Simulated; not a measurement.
**KCl(001) slab, 2 layers: from the cell to its phonons**

The cell of KCl(001) slab, 2 layers is at rest. What are its phonons? After the zone centre comes a 4×4×1 q mesh on a 4×4×1 k mesh.

Method: DFT PBE, scalar-relativistic, plane waves, PAW; PAW set soft_1.

## (1) The structure

The cell holds 4 atoms: 2 Cl and 2 K. Its edges and angles: a = 4.425 Å, b = 4.425 Å, c = 30.090 Å, α = 90.0°, β = 90.0°, γ = 90.0°. Vacuum lies along c.

## (2) Linear response at the zone centre

The cell comes from relaxations at this level that are not shown. The zone centre comes first: it holds the modes that light can see, as far as symmetry allows. The response to a homogeneous field gives the Born charges and the dielectric tensor.

input.yaml reads:

```yaml
crystal:
  lattice:
    - [3.1288768475, 3.1288768475, 0.0]
    - [-3.1288768475, 3.1288768475, 0.0]
    - [0.0, 0.0, 30.09002742]
  atoms:
    - { symbol: Cl, position: [0.5, 0.5, 0.2146279189] }
    - { symbol: Cl, position: [0.0, 0.0, 0.3219285878] }
    - { symbol: K, position: [0.0, 0.0, 0.2166299311] }
    - { symbol: K, position: [0.5, 0.5, 0.3199265757] }
  periodic: [true, true, false]
kpoints:
  mp_grid: { grid: [4, 4, 1] }
hamiltonian:
  xc: pbe
  pseudopotentials: { kind: paw, paw: { folder: soft_1 } }
scf:
  occupations: { method: fixed }
output:
  eigenvalues: true
phonons:
  method: dfpt
  dielectric: true
```

Command:

```console
dft run input.yaml --threads 4 --pin off --max-ram 16384MiB --backend cpu --events-out ev --progress --plain --runs-dir out
```

Numbers of over 12 decimals in the logs are rounded to 6 here.

The log of the run:

```text
Warning: phonons.dielectric: true without phonons.rigid_motions: the static dielectric tensor ε⁰ will be withheld (ε∞, Z* and the rows of modes are given); for a crystal or a slab, whose only rigid motions are the translations, set phonons.rigid_motions: translations
Warning: crystal.symmetry: narrowed to the stabiliser of the run's FFT grids — unitary ops 16 → 8. A phonons.method: dfpt run fills in the rows of the dynamical matrix that it does not solve by its symmetry operations, which is exact only for operations that map its FFT grids onto themselves: filled in by any other, the frequencies could depend on the order in which like atoms are typed, or, by more than the grids' own error, on where the crystal sits among the grids' points. Excluded: 8 operations. The run can therefore solve more perturbations, solve them on more k-points, or both, and cost more. [rest of the remark cut]
Engine: dft, aarch64-unknown-linux-gnu
Pseudopotentials: kind: paw
Pseudopotential: Cl, paw, valence charge 7, recommended cutoff 420 eV (normal), soft_1/Cl.paw
Pseudopotential: K, paw, valence charge 9, recommended cutoff 420 eV (normal), soft_1/K.paw
Functional definition: PBE
  parameter kappa = 0.804
  parameter beta = 0.066725
  exchange = pbe_x(kappa = kappa, mu = beta*pi^2/3)
  correlation = pbe_c(beta = beta)
Crystal: 4 atoms, lattice volume = 589.155 Å³
Basis set: ecut = 420 eV, 11637 PW (Γ), exchange–correlation on 60×60×432 points (8 copies of the dense FFT grid, shifted against one another)
Bands: 20, of which v1, the nominal top of the filled ones, is band 16 counted from 1 (15 counted from 0)
Symmetry: 16 space group operations
k-points: 7 of 16 (irreducible under 2 space group operations, time reversal used)
Non-local potential: Cl, projectors of the file, l = 0: 2, l = 1: 2, l = 2: 1
Non-local potential: K, projectors of the file, l = 0: 3, l = 1: 2, l = 2: 2
PAW form: soft (Blöchl's): semilocal exchange-correlation on the pseudo side does not see the compensation charge
PAW one-centre angular grid: Cl, 110 points (default); XC on 64 Gauss nodes
PAW one-centre angular grid: K, 110 points (default); XC on 64 Gauss nodes
Initial density: superposition of atomic densities (neutral atoms: chi_scale 0, normalization atom)
Initial wavefunctions: pseudopotential atomic-orbital guess
Functional: x = pbe(κ = 0.804, μ = 0.219515), c = pbe(β = 0.066725)
SCF iter   1: F=—  HF=-5243.223164 eV  |F-HF|=—  |Δ(HF+E_count)|=         —  Δρ=1.31e-2  dr2=2.95e0  ethr=3.10e-3  ⟨swp⟩=7.9  Hψ=761  notcnv=0  defer=12
preconditioner: auto → Resta (q_TF=auto, 1.679 Å⁻¹)  ε∞=1.3  [insulator: Δε(μ)=6.403 eV  Ē_g=14.143 eV  n_scr=52 (ndim 8)  ℏωp=8.1 eV  f_vac=0.710  ε∞_Penn≈1.3  vacuum switching on, ρ_ref=1.5e-2 e/Å³]
SCF iter   2: F=—  HF=-5242.186946 eV  |F-HF|=—  |Δ(HF+E_count)|=    1.04e0  Δρ=5.27e-3  dr2=1.90e-1  ethr=3.10e-3  ⟨swp⟩=3.6  Hψ=363  notcnv=0  defer=12
SCF iter   3: F=—  HF=-5242.168697 eV  |F-HF|=—  |Δ(HF+E_count)|=   1.82e-2  Δρ=2.32e-3  dr2=4.11e-2  ethr=5.94e-4  ⟨swp⟩=2.6  Hψ=210  notcnv=0  defer=14
SCF iter   4: F=—  HF=-5242.170249 eV  |F-HF|=—  |Δ(HF+E_count)|=   1.55e-3  Δρ=2.38e-4  dr2=2.52e-4  ethr=1.29e-4  ⟨swp⟩=3.4  Hψ=220  notcnv=0  defer=14
SCF iter   5: F=—  HF=-5242.170253 eV  |F-HF|=—  |Δ(HF+E_count)|=   4.07e-6  Δρ=6.10e-5  dr2=3.09e-5  ethr=7.88e-7  ⟨swp⟩=3.1  Hψ=331  notcnv=0  defer=14
SCF iter   6: F=—  HF=-5242.170265 eV  |F-HF|=—  |Δ(HF+E_count)|=   1.18e-5  Δρ=2.90e-5  dr2=3.58e-6  ethr=9.66e-8  ⟨swp⟩=2.3  Hψ=244  notcnv=0  defer=14
SCF iter   7: F=—  HF=-5242.170263 eV  |F-HF|=—  |Δ(HF+E_count)|=   1.87e-6  Δρ=6.88e-6  dr2=3.28e-7  ethr=1.12e-8  ⟨swp⟩=2.1  Hψ=258  notcnv=0  defer=14
SCF iter   8: F=—  HF=-5242.170298 eV  |F-HF|=—  |Δ(HF+E_count)|=   3.50e-5  Δρ=1.98e-6  dr2=1.05e-8  ethr=1.02e-9  ⟨swp⟩=2.7  Hψ=261  notcnv=0  defer=14
SCF iter   9: F=—  HF=-5242.170298 eV  |F-HF|=—  |Δ(HF+E_count)|=   1.11e-8  Δρ=2.59e-7  dr2=7.22e-10  ethr=3.29e-11  ⟨swp⟩=2.6  Hψ=254  notcnv=0  defer=14
SCF iter  10: F=-5242.170298 eV  HF=-5242.170298 eV  |F-HF|=5.18e-11  |Δ(HF+E_count)|=  3.91e-11  Δρ=4.10e-8  dr2=5.64e-12  ethr=1.00e-12  ⟨swp⟩=20.4  Hψ=1378  notcnv=0
SCF 1 converged in 10 iterations: F = -5242.170298 eV  dr2 = 5.64e-12
  greatest PAW one-centre occupation: 0.987 electrons in one spin orbital (limit 2), on the K atom at site 3 (counted from 0), in its partial waves of l = 0
DFPT response loops at Γ: preconditioner auto → none (the input reference at scf.mixing.eps_inf says where Resta's filter doesn't serve); β = 0.50; Broyden in place of MSR1
── the response to a field inside a basis, on 4×4×1 k-points: an SCF that follows is theirs, and a resumed run solves both again ──
Bands: 17, of which v1, the nominal top of the filled ones, is band 16 counted from 1 (15 counted from 0)
k-points: 3 of 16 (irreducible under 8 space group operations)
Initial density: handed on by an earlier stage of this run
Initial wavefunctions: pseudopotential atomic-orbital guess (no wavefunctions were taken with the density)
Eigensolver: Dense (3 Hₖ)
SCF iter   1: F=—  HF=-5242.166037 eV  |F-HF|=—  |Δ(HF+E_count)|=         —  Δρ=7.20e-5  dr2=6.78e-6  ethr=1.00e-1
preconditioner: auto → Resta (q_TF=auto, 1.679 Å⁻¹)  ε∞=1.4  [insulator: Δε(μ)=5.378 eV  Ē_g=12.845 eV  n_scr=52 (ndim 8)  ℏωp=8.1 eV  f_vac=0.763  ε∞_Penn≈1.4  vacuum switching on, ρ_ref=1.2e-2 e/Å³]
SCF iter   2: F=—  HF=-5242.166041 eV  |F-HF|=—  |Δ(HF+E_count)|=   3.81e-6  Δρ=3.64e-5  dr2=1.74e-6  ethr=2.12e-8
SCF iter   3: F=-5242.166042 eV  HF=-5242.166042 eV  |F-HF|=3.62e-8  |Δ(HF+E_count)|=   1.43e-6  Δρ=1.76e-6  dr2=4.45e-8  ethr=5.43e-9
SCF 1 converged in 3 iterations: F = -5242.166042 eV  dr2 = 4.45e-8
DFPT response loops at Γ: mixed as the last ones told, above
SCF converged after 10 iterations
Free energy (F): -5242.170298 eV
Harris-Foulkes:  -5242.170298 eV  (|F-HF|=5.18e-11)
Internal energy: -5242.170298 eV  (E = F + TS)
E sigma→0 (E₀):  -5242.170298 eV
Fermi energy:    -6.237294 eV
--- Per-component energies (eV) ---
  E_band       = -492.932899
  E_kinetic    = 816.250679
  E_local      = -28282.828818  (includes V_loc(G=0)·N_el)
  E_nonlocal   = 87.692375
  E_hartree    = 13758.151401
  E_xc         = -487.407140
  E_vxc        = -565.774101  (∫ρ·V_xc dr)
  E_paw        = -2882.522281  (= ΣΔE_a)
  E_vpaw       = -64.576105  (= ΣTr[D̂ρ^β])
  E_aug_tail   = 0.000208  (compensation charges beyond the density's cutoff)
  E_ewald      = 11748.493277
  E_smearing   = -0.000000  (= −TS)
  E_closure    = -0.000000  (closes the sum)
  Σ components = -5242.170298   (vs F -5242.170298, Δ=0.00e0)
--- Band table (eV; the first three rows and the last of 7) ---
  k-point 0: bands = [... 12 lower, -6.3357, -6.3357, -6.2373, -6.2373, -1.2786 (-1.2787°), -0.7087 (-0.7095°), 0.1747, 0.4750]
  k-point 1: bands = [... 12 lower, -6.5220, -6.4273, -6.3739, -6.3611, -0.6115 (-0.6117°), -0.2521 (-0.2529°), 0.7233, 0.9588]
  k-point 2: bands = [... 12 lower, -6.4977, -6.4977, -6.4607, -6.4607, 0.7427, 0.7427, 1.0097, 1.0097]
  k-point 6: bands = [... 12 lower, -6.5427, -6.5427, -6.4045, -6.4045, 0.7314, 0.7314, 1.8179, 1.8179]
  ° read free of the cell's end (the report's vacuum.weakly_bound_levels)
--- Phonons (Γ-DFPT): 8 representative perturbations + reference, on 7 of 16 k-points (Σ response iterations 35) ---
  ASR residual: 1.691e-4 → 0.000e0 eV/Å²; symmetrization residual: 3.161e-6 eV/Å²
  The last average, over the group as it would stand without the narrowing to the FFT grids, took up to 2.069e-5 eV/Å² of the zone centre's force constants
  ASR residual per site (eV/Å²): 4.88e-5 1.13e-4 1.69e-4 5.93e-5
  Γ frequencies (cm⁻¹): 0.00 0.00 0.00 46.38 46.38 102.44 107.93 143.48 143.48 145.21 145.21 161.45
  ε∞ (high-frequency dielectric tensor):
        1.290709     0.000000     0.000000
        0.000000     1.290709     0.000000
        0.000000     0.000000     1.126260
  α∞ (the layer's polarisability for a field applied outside it; Å, Gaussian; ε∞ is over the cell's 30.090 Å):
        0.696100     0.000000     0.000000
        0.000000     0.696100     0.000000
        0.000000     0.000000     0.302329
  ε⁰ (static dielectric tensor): not given — the deck does not say what the cell's rigid motions are, and on a molecule in a box or a wire the rigid rotations would enter the sum over the modes at Γ. For a crystal or a slab, whose only rigid motions are the translations, set phonons.rigid_motions: translations.
  Born effective charges Z* (e; rows j = field, columns β = displacement):
    site 0:
        -1.17285    0.00000    0.00000
         0.00000   -1.17285   -0.00000
         0.00000    0.00000   -0.47366
    site 1:
        -1.17285    0.00000    0.00000
         0.00000   -1.17285   -0.00000
         0.00000    0.00000   -0.47366
    site 2:
         1.17285   -0.00000    0.00000
        -0.00000    1.17285   -0.00000
         0.00000   -0.00000    0.47366
    site 3:
         1.17285   -0.00000   -0.00000
        -0.00000    1.17285    0.00000
        -0.00000   -0.00000    0.47366
  Z* charge neutrality: 2.039e-3 e pre-enforcement
  solved inside a basis spanned on kpoints, on 4×4×1 k-points, its susceptibility summed on 8×8×1: ε∞ is read to err by 1.3e-3, Z* by 1.1e-2 e (field_mesh: kpoints solves on kpoints); Z* is corrected for what the basis lacks
  optical modes at Γ without the LO–TO term, one row a degenerate level:
      ω (cm⁻¹)  modes    IR ((D/Å)²/amu)
         46.38      2             0.0000
        102.44      1             0.0000
        107.93      1             0.0000
        143.48      2             6.8276
        145.21      2             0.0000
        161.45      1             0.5568
```

It took 42 s on 4 threads of Arm Neoverse V2, shared host; peak memory 1.1 GiB.

A gap read on the k-mesh alone can miss the band edges.

Numbers from this step:

```
gap on the k-mesh                                       : 4.959 eV
sum-rule residual before enforcement                    : 1.69e-4 eV/Å²
miss of the charge sum rule                             : 0.002039 e
estimated error of the dielectric tensor                : 0.001314
estimated error of the Born charges                     : 0.01078 e
point group                                             : 4/mmm
area per atom                                           : 4.895 Å²
highest optical mode at the zone centre (no LO-TO term) : 161.4 cm⁻¹
lowest optical zone-centre mode                         : 46.38 cm⁻¹
largest Born charge (third of the trace)                : -0.9398 e
```

Without the LO-TO term. Patterns of degenerate modes are one choice out of their space. The modes at Γ (shares of kinetic energy by element, %):

```csv
mode,frequency (cm⁻¹),symmetry,Cl %,K %
1,0.0,acoustic,48,52
2,0.0,acoustic,48,52
3,0.0,acoustic,48,52
4,46.4,Eg,47,53
5,46.4,Eg,47,53
6,102.4,A1g,14,86
7,107.9,A1g,86,14
8,143.5,Eu,52,48
9,143.5,Eu,52,48
10,145.2,Eg,53,47
11,145.2,Eg,53,47
12,161.4,A2u,52,48
```

Displacements in mode 5 (46.4 cm⁻¹), the largest set to 1:
```
Cl1  0.78 -0.99  0.00
Cl2 -0.78  0.99  0.00
K3   0.78 -1.00  0.00
K4  -0.78  1.00  0.00
```

Displacements in mode 12 (161.4 cm⁻¹), the largest set to 1:
```
Cl1  0.00  0.00  1.00
Cl2  0.00  0.00  1.00
K3   0.00  0.00 -0.91
K4   0.00  0.00 -0.91
```

High-frequency dielectric tensor, averaged over the cell of height 30.1 Å or as lengthened by the program, vacuum included. Tensor:

```csv
,x,y,z
x,1.291,0,0
y,0,1.291,0
z,0,0,1.126
```

Born charge (rows field, columns displacement) (e), principal values of the symmetric part by kind of site:

```csv
atom,atoms with these values,low,middle,high,mean
Cl1,2,-1.17,-1.17,-0.47,-0.94
K3,2,0.47,1.17,1.17,0.94
```

In full for K3:

```
1.17 0.00 0.00
0.00 1.17 0.00
0.00 0.00 0.47
```

Transverse modes. Lines of the infrared spectrum (strongest = 100):

```csv
position (cm⁻¹),label,relative intensity
46,Eg,0.0
102,A1g,0.0
108,A1g,0.0
144,Eu,100
145,Eg,0.0
161,A2u,8.2
```

Before it was imposed, the acoustic sum rule was missed by 1.7e-4 eV/Å² and the charge sum rule by 0.0020 e. Small misses are needed for a sound result but don't prove that mesh and cutoff are converged. The lowest optical mode is real, 46.4 cm⁻¹.

(Continued in part 2 of 2.)

[Logs are printed without paths, hosts, clocks, repeated set-up lines and the standing remarks that a program may print on its own settings, such as how far it seeks lower states.]

[Hosts, paths, dates, database ids (printed as entryN), source tags and the programs' standing remarks are cut or masked in the printed files.]
